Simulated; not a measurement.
# HfTe2 monolayer (2H): modes against biaxial strain in the plane of the sheet, part 2 of 3

Wanted: the shifts of the zone-centre modes of HfTe2 monolayer (2H) with strain.

DFT LDA, scalar-relativistic, plane waves, PAW; PAW set soft_1.

So far: The starting structure; Bringing the structure to rest.

## Step 3: Tight relaxation

Phonons need small forces and stress, so the relaxation is finished with tight tolerances on 12×12×1 k points.

input.yaml reads:

```yaml
crystal:
  lattice:
    - [3.8019099727, 0.0, 0.0]
    - [-1.9009549863, 3.2925506192, 0.0]
    - [0.0, 0.0, 31.0]
  atoms:
    - { symbol: Hf, position: [0.3333333333, 0.6666666667, 0.3225806452] }
    - { symbol: Te, position: [0.6666666667, 0.3333333333, 0.3816277005] }
    - { symbol: Te, position: [0.6666666667, 0.3333333333, 0.2635335898] }
  periodic: [true, true, false]
kpoints:
  mp_grid: { grid: [12, 12, 1] }
hamiltonian:
  xc: lda
  pseudopotentials: { kind: paw, paw: { folder: soft_1 }, xc_functional: pbe }
scf:
  occupations: { method: gaussian, width: 0.02 }
output:
  forces: true
  stress: true
  eigenvalues: true
  write_density: true
  write_potential: true
  elf: true
  volumetric_format: npy
relax:
  adjacent_minimum: "off"
  f_tol: 0.001
  max_steps: 60
  cell: { stress_2d_tol: 0.002 }
```

Run with:

```
> dft run input.yaml --threads 4 --pin off --max-ram 16384MiB --backend cpu --events-out ev --progress --plain --runs-dir out
```

Numbers of over 12 decimals in the logs are rounded to 6 here.

Log:

```text
[...]
Crystal: 3 atoms, lattice volume = 388.057 Å³
Basis set: ecut = 420 eV, 7615 PW (Γ)
Bands: 35, of which v1, the nominal top of the filled ones, is band 29 counted from 1 (28 counted from 0)
Symmetry: 12 space group operations
[...]
k-points: 19 of 144 (time reversal used)
[...]
--- Relaxed structure (3 steps of the walk, 2 accepted, 1 SCFs on fresh bases) ---
[...]
cell:  # Å, volume = 388.0596 Å³
    - [3.801921, -2.8867663233339622e-11, 0]
    - [-1.900960, 3.292560, 0]
    - [0, 0, 31.0]
  atoms:
    - { symbol: Hf, position: [0.333333, 0.666667, 0.322581] }
    - { symbol: Te, position: [0.666667, 0.333333, 0.381622] }
    - { symbol: Te, position: [0.666667, 0.333333, 0.263539] }
[key lines of the parts left out:]
SCF converged after 11 iterations
Free energy (F): -29133.849032 eV
Fermi energy:    -5.479579 eV
P = ½ c Tr σ = -0.0002 N/m
```

The job ended after 30 s (4 threads of Arm Neoverse V2, shared host; peak memory 0.74 GiB; 2 min of CPU time).

Little changed from the start: no atom moved by 0.005 Å and no cell edge by 0.1 %.

Numbers from this step:

- gap on the k-mesh: 0.1095 eV

ELF in the ac plane at fractional y = 0.333, with atoms of Te within 0.2 Å of it. It is the smooth field of the valence electrons, not physical close to the nuclei.

Ten even steps from '0' (0.00) to '9' (0.75), each cell a mean:
```
00000000000000
00000000000000
00000000000000
00000000000000
00000000000000
00000000000000
00000000000000
00000000000000
00000000000000
00000000000000
00000000000000
00000000000000
00000011222210
31002589999986
74236874322468
53224676544566
21112455544554
75237863111357
52014799988998
00000134555432
00000000000000
00000000000000
00000000000000
00000000000000
```
Columns run along a (3.8 Å), rows up along c (31.0 Å). Atoms in or near the plane, at fractional coordinates: Te at (0.67, 0.38), Te at (0.67, 0.26).

Electrostatic potential energy in the ac plane at fractional y = 0.333, with atoms of Te within 0.2 Å of it. With pseudopotentials it is smooth inside the atoms' cores, unlike the true potential.

Ten even steps from '0' (-27 eV) to '9' (0 eV), each cell a mean:
```
99999999999999
99999999999999
99999999999999
99999999999999
99999999999999
99999999999999
99999999999999
99999999999999
99999999999999
99999999999999
99999999999999
99999999999999
99999999999999
99999999888899
89998620355114
77777753343356
66556777666677
78988510365004
99999876544578
99999999999999
99999999999999
99999999999999
99999999999999
99999999999999
```
Columns run along a (3.8 Å; values clipped at the 3rd and 97th percentile), rows up along c (31.0 Å). Atoms in or near the plane, at fractional coordinates: Te at (0.67, 0.38), Te at (0.67, 0.26).

Valence density in the ac plane at fractional y = 0.333, with atoms of Te within 0.2 Å of it. It is the smooth field of the valence electrons, not physical close to the nuclei.

Ten steps, logarithmic in the rise over the least value, from '_' (0 e/Å³) to '@' (11 e/Å³), each cell a mean:
```
____________________________
____________________________
____________________________
____________________________
____________________________
____________________________
____________________________
____________________________
____________________________
____________________________
____________________________
____________________________
____________________________
____________......::......__
::......::--==**%%@@@@##++--
::::::::::::--==++****++----
::::::::::::::::------::::::
::......::--==##@@@@@@##++--
..________..::--======--::..
____________________________
____________________________
____________________________
____________________________
____________________________
```
Columns run along a (3.8 Å), rows up along c (31.0 Å). Atoms in or near the plane, at fractional coordinates: Te at (0.67, 0.38), Te at (0.67, 0.26).

The largest force component left is 0.0076 meV/Å, within the tolerances set.

## Step 4: Zone-centre response at rest

The force constants come from the linear response of the density to a displacement.

The modes at rest are the reference of the series.

input.yaml, the sections that differ from step 3:

```yaml
crystal:
  lattice:
    - [3.8019208911, 0.0, 0.0]
    - [-1.9009604455, 3.2925600749, 0.0]
    - [0.0, 0.0, 31.0]
  atoms:
    - { symbol: Hf, position: [0.3333333333, 0.6666666667, 0.3225806452] }
    - { symbol: Te, position: [0.6666666667, 0.3333333333, 0.3816222871] }
    - { symbol: Te, position: [0.6666666667, 0.3333333333, 0.2635390032] }
  periodic: [true, true, false]
output:
  eigenvalues: true
phonons:
  method: dfpt
# kpoints, hamiltonian, scf: as in step 3
# relax: removed
```

Log:

```text
Warning: crystal.symmetry: narrowed to the stabiliser of the run's FFT grids — unitary ops 12 → 6. A phonons.method: dfpt run fills in the rows of the dynamical matrix that it does not solve by its symmetry operations, which is exact only for operations that map its FFT grids onto themselves: filled in by any other, the frequencies could depend on the order in which like atoms are typed, or, by more than the grids' own error, on where the crystal sits among the grids' points. Excluded: 6 operations. The run can therefore solve more perturbations, solve them on more k-points, or both, and cost more. [rest of the remark cut]
[...]
Crystal: 3 atoms, lattice volume = 388.060 Å³
Basis set: ecut = 420 eV, 7615 PW (Γ), exchange–correlation on 54×54×432 points (8 copies of the dense FFT grid, shifted against one another)
Bands: 35, of which v1, the nominal top of the filled ones, is band 29 counted from 1 (28 counted from 0)
Symmetry: 12 space group operations
k-points: 43 of 144 (irreducible under 2 space group operations, time reversal used)
[...]
SCF iter  14: F=-29133.849009 eV  HF=-29133.849009 eV  |F-HF|=1.46e-11  |Δ(HF+E_count)|=  7.64e-11  Δρ=1.82e-8  dr2=5.26e-12  ethr=1.00e-12  ⟨swp⟩=7.2  Hψ=8058  notcnv=0
SCF 1 converged in 14 iterations: F = -29133.849009 eV  dr2 = 5.26e-12
[...]
DFPT response loops at Γ: preconditioner auto → none (partly filled bands, converged f_vac=0.755); β = 0.50; Broyden in place of MSR1
SCF converged after 14 iterations
Free energy (F): -29133.849009 eV
[...]
Internal energy: -29133.849008 eV  (E = F + TS)
E sigma→0 (E₀):  -29133.849009 eV
Entropy (-TS):   -0.000000 eV (-0.000 meV/atom)
Fermi energy:    -5.479604 eV
[...]
--- Band table (eV; the first three rows and the last of 43) ---
  k-point 0: bands = [... 25 lower, -6.5190, -6.5190, -5.5325, -5.5325, -4.3118, -2.0737, -2.0737, -1.9076, ... 2 higher]
  k-point 1: bands = [... 25 lower, -6.6421, -6.4670, -5.6870, -5.6712, -4.3591, -2.2528, -2.2263, -2.0122, ... 2 higher]
  k-point 2: bands = [... 25 lower, -6.9880, -6.3290, -6.0448, -5.9894, -4.5760, -2.6007, -2.2961, -2.2305, ... 2 higher]
  k-point 42: bands = [... 25 lower, -8.2889, -7.6523, -7.5744, -6.2517, -4.7495, -2.6026, -2.1547, -1.8167, ... 2 higher]
--- Phonons (Γ-DFPT): 6 representative perturbations + reference, on 43 of 144 k-points (Σ response iterations 27) ---
  ASR residual: 1.474e-4 → 0.000e0 eV/Å²; symmetrization residual: 3.025e-5 eV/Å²
  The last average, over the group as it would stand without the narrowing to the FFT grids, took up to 3.180e-5 eV/Å² of the zone centre's force constants
  ASR residual per site (eV/Å²): 3.18e-5 1.47e-4 7.25e-5
  Γ frequencies (cm⁻¹): 0.00 0.00 0.00 59.87 59.87 124.21 124.21 160.29 183.04
  non-analytic LO–TO correction: not included (Born effective charges unavailable; polar crystals: no LO–TO splitting at Γ)
```

Elapsed: 2 min, on 4 threads; peak memory 1.9 GiB.

Numbers from this step:

```
sum-rule residual before enforcement                    : 1.47e-4 eV/Å²
point group                                             : -6m2
highest optical mode at the zone centre (no LO-TO term) : 183.0 cm⁻¹
lowest optical zone-centre mode                         : 59.87 cm⁻¹
```

Without the LO-TO term. Patterns of degenerate modes are one choice out of their space. Modes at Γ, with each element's share of the kinetic energy:

| mode | frequency (cm⁻¹) | symmetry | Hf % | Te % |
| --- | --- | --- | --- | --- |
| 1 | 0.0 | acoustic | 41 | 59 |
| 2 | 0.0 | acoustic | 41 | 59 |
| 3 | 0.0 | acoustic | 41 | 59 |
| 4 | 59.9 | E'' | 0 | 100 |
| 5 | 59.9 | E'' | 0 | 100 |
| 6 | 124.2 | E' | 59 | 41 |
| 7 | 124.2 | E' | 59 | 41 |
| 8 | 160.3 | A1' | 0 | 100 |
| 9 | 183.0 | A2'' | 59 | 41 |

Displacements in mode 5 (59.9 cm⁻¹), the largest set to 1:
```
Hf1  0.00  0.00  0.00
Te2 -1.00 -0.33  0.00
Te3  1.00  0.33  0.00
```

Displacements in mode 7 (124.2 cm⁻¹), the largest set to 1:
```
Hf1  0.00  1.00  0.00
Te2  0.00 -0.70  0.00
Te3  0.00 -0.70  0.00
```

Before it was imposed, the acoustic sum rule was missed by 1.5e-4 eV/Å². Small misses are needed for a sound result but don't prove that mesh and cutoff are converged. The lowest optical mode is real, 59.9 cm⁻¹.

## Step 5: A member of the series: biaxial strain of +1 % in the plane of the sheet

The cell takes a biaxial strain of +1 % in the plane of the sheet. The cell is held, and the atoms relax in it.

input.yaml, the sections that differ from step 4:

```yaml
crystal:
  lattice:
    - [3.8399401, 0.0, 0.0]
    - [-1.91997005, 3.3254856756, 0.0]
    - [0.0, 0.0, 31.0]
  atoms:
    - { symbol: Hf, position: [0.3333333333, 0.6666666667, 0.3225806452] }
    - { symbol: Te, position: [0.6666666667, 0.3333333333, 0.3816222871] }
    - { symbol: Te, position: [0.6666666667, 0.3333333333, 0.2635390032] }
  periodic: [true, true, false]
output:
  forces: true
  stress: true
  eigenvalues: true
relax:
  adjacent_minimum: "off"
  f_tol: 0.001
  max_steps: 60
# kpoints, hamiltonian, scf: as in step 4
# phonons: removed
```

Log:

```text
[...]
--- Relaxed structure (4 steps of the walk, 3 accepted, 0 SCFs on fresh bases) ---
  F+E_penalty+E_count = -29133.84228820 eV   max|allowed force component| = 3.741e-5 eV/Å
  cell:  # Å, volume = 395.8596 Å³
    - [3.839940, 0.0, 0.0]
    - [-1.919970, 3.325486, 0.0]
    - [0.0, 0.0, 31.0]
  atoms:
    - { symbol: Hf, position: [0.333333, 0.666667, 0.322581] }
    - { symbol: Te, position: [0.666667, 0.333333, 0.381275] }
    - { symbol: Te, position: [0.666667, 0.333333, 0.263887] }
[key lines of the parts left out:]
SCF converged after 5 iterations
Free energy (F): -29133.842288 eV
Fermi energy:    -5.544660 eV
P = ½ c Tr σ = -0.8474 N/m
```

The job ended after 24 s (4 threads; peak memory 0.75 GiB).

Step by step:

| step | energy less that of the first step (eV) | largest force component (eV/Å) |
| --- | --- | --- |
| 1 | 0.0000 | 0.1272 |
| 2 | 0.0054 | 0.2895 |
| 3 | -0.0014 | 0.0039 |
| 4 | -0.0014 | 0.0000 |

Relaxation step 2 was tried and not accepted.

The run keeps the 12 symmetry operations that it works with, so distortions that break them were not tested.

The atoms that moved most (Å):

| atom | dx | dy | dz | length |
| --- | --- | --- | --- | --- |
| Te3 | 0.000 | 0.000 | 0.011 | 0.011 |
| Te2 | 0.000 | 0.000 | -0.011 | 0.011 |

Final coordinates:

```cif
data_structure
_symmetry_space_group_name_H-M 'P 1'
_symmetry_Int_Tables_number 1
_cell_length_a 3.8399
_cell_length_b 3.8399
_cell_length_c 31.0000
_cell_angle_alpha 90.000
_cell_angle_beta 90.000
_cell_angle_gamma 120.000
_cell_volume 395.86
loop_
_atom_site_label
_atom_site_type_symbol
_atom_site_fract_x
_atom_site_fract_y
_atom_site_fract_z
_atom_site_occupancy
Hf1 Hf 0.33333 0.66667 0.32258 1
Te2 Te 0.66667 0.33333 0.38127 1
Te3 Te 0.66667 0.33333 0.26389 1
```

This step gave:

| Quantity | Value |
| --- | --- |
| gap on the k-mesh | 0.2170 eV |
| area per atom | 4.257 Å² |

The largest force component left is 0.037 meV/Å.

## Step 6: Modes of this member: biaxial strain of +1 % in the plane of the sheet

The zone-centre modes follow for biaxial strain of +1 % in the plane of the sheet.

input.yaml, the sections that differ from step 5:

```yaml
crystal:
  lattice:
    - [3.8399401, 0.0, 0.0]
    - [-1.91997005, 3.3254856756, 0.0]
    - [0.0, 0.0, 31.0]
  atoms:
    - { symbol: Hf, position: [0.3333333333, 0.6666666667, 0.3225806452] }
    - { symbol: Te, position: [0.6666666667, 0.3333333333, 0.3812746466] }
    - { symbol: Te, position: [0.6666666667, 0.3333333333, 0.2638866437] }
  periodic: [true, true, false]
output:
  eigenvalues: true
phonons:
  method: dfpt
# kpoints, hamiltonian, scf: as in step 5
# relax: removed
```

Log:

```text
[...]
Crystal: 3 atoms, lattice volume = 395.860 Å³
Basis set: ecut = 420 eV, 7711 PW (Γ), exchange–correlation on 54×54×432 points (8 copies of the dense FFT grid, shifted against one another)
Bands: 35, of which v1, the nominal top of the filled ones, is band 29 counted from 1 (28 counted from 0)
Symmetry: 12 space group operations
k-points: 43 of 144 (irreducible under 2 space group operations, time reversal used)
[...]
SCF iter  14: F=-29133.842268 eV  HF=-29133.842268 eV  |F-HF|=9.09e-11  |Δ(HF+E_count)|=  4.37e-11  Δρ=9.09e-9  dr2=1.38e-12  ethr=1.00e-12  ⟨swp⟩=7.3  Hψ=7535  notcnv=0
SCF 1 converged in 14 iterations: F = -29133.842268 eV  dr2 = 1.38e-12
[...]
DFPT response loops at Γ: preconditioner auto → none (the input reference at scf.mixing.eps_inf says where Resta's filter doesn't serve); β = 0.50; Broyden in place of MSR1
SCF converged after 14 iterations
Free energy (F): -29133.842268 eV
[...]
Internal energy: -29133.842268 eV  (E = F + TS)
E sigma→0 (E₀):  -29133.842268 eV
Fermi energy:    -5.544696 eV
[...]
--- Band table (eV; the first three rows and the last of 43) ---
  k-point 0: bands = [... 25 lower, -6.6324, -6.4866, -5.6522, -5.6522, -4.2956, -2.1929, -2.1929, -2.0115, ... 2 higher]
  k-point 1: bands = [... 25 lower, -6.6017, -6.5826, -5.8001, -5.7613, -4.3520, -2.3394, -2.3258, -2.1130, ... 2 higher]
  k-point 2: bands = [... 25 lower, -6.9873, -6.4498, -6.1441, -6.0102, -4.5881, -2.6327, -2.4028, -2.3273, ... 2 higher]
  k-point 42: bands = [... 25 lower, -8.3169, -7.6844, -7.5781, -6.2391, -4.7992, -2.6992, -2.3117, -1.8710, ... 2 higher]
[...]
ASR residual: 2.464e-4 → 0.000e0 eV/Å²; symmetrization residual: 4.536e-5 eV/Å²
[...]
ASR residual per site (eV/Å²): 2.46e-4 1.83e-5 8.66e-5
  Γ frequencies (cm⁻¹): 0.00 0.00 0.00 57.18 57.18 127.93 127.93 159.51 179.41
[...]
```

Elapsed: 2 min, on 4 threads; peak memory 2 GiB.

This step gave:

| Property | Result |
| --- | --- |
| sum-rule residual before enforcement | 2.46e-4 eV/Å² |
| highest optical mode at the zone centre (no LO-TO term) | 179.4 cm⁻¹ |
| lowest optical zone-centre mode | 57.18 cm⁻¹ |

Without the LO-TO term. Patterns of degenerate modes are one choice out of their space. The modes at Γ (shares of kinetic energy by element, %):

| mode | frequency (cm⁻¹) | symmetry | Hf % | Te % |
| --- | --- | --- | --- | --- |
| 1 | 0.0 | acoustic | 41 | 59 |
| 2 | 0.0 | acoustic | 41 | 59 |
| 3 | 0.0 | acoustic | 41 | 59 |
| 4 | 57.2 | E'' | 0 | 100 |
| 5 | 57.2 | E'' | 0 | 100 |
| 6 | 127.9 | E' | 59 | 41 |
| 7 | 127.9 | E' | 59 | 41 |
| 8 | 159.5 | A1' | 0 | 100 |
| 9 | 179.4 | A2'' | 59 | 41 |

The lowest optical mode is real, 57.2 cm⁻¹, and the highest lies at 179.4 cm⁻¹.

(Continued in part 3 of 3.)

[Logs are printed without paths, hosts, clocks, repeated set-up lines and the standing remarks that a program may print on its own settings, such as how far it seeks lower states.]

[Hosts, paths, dates, database ids (printed as entryN), source tags and the programs' standing remarks are cut or masked in the printed files.]
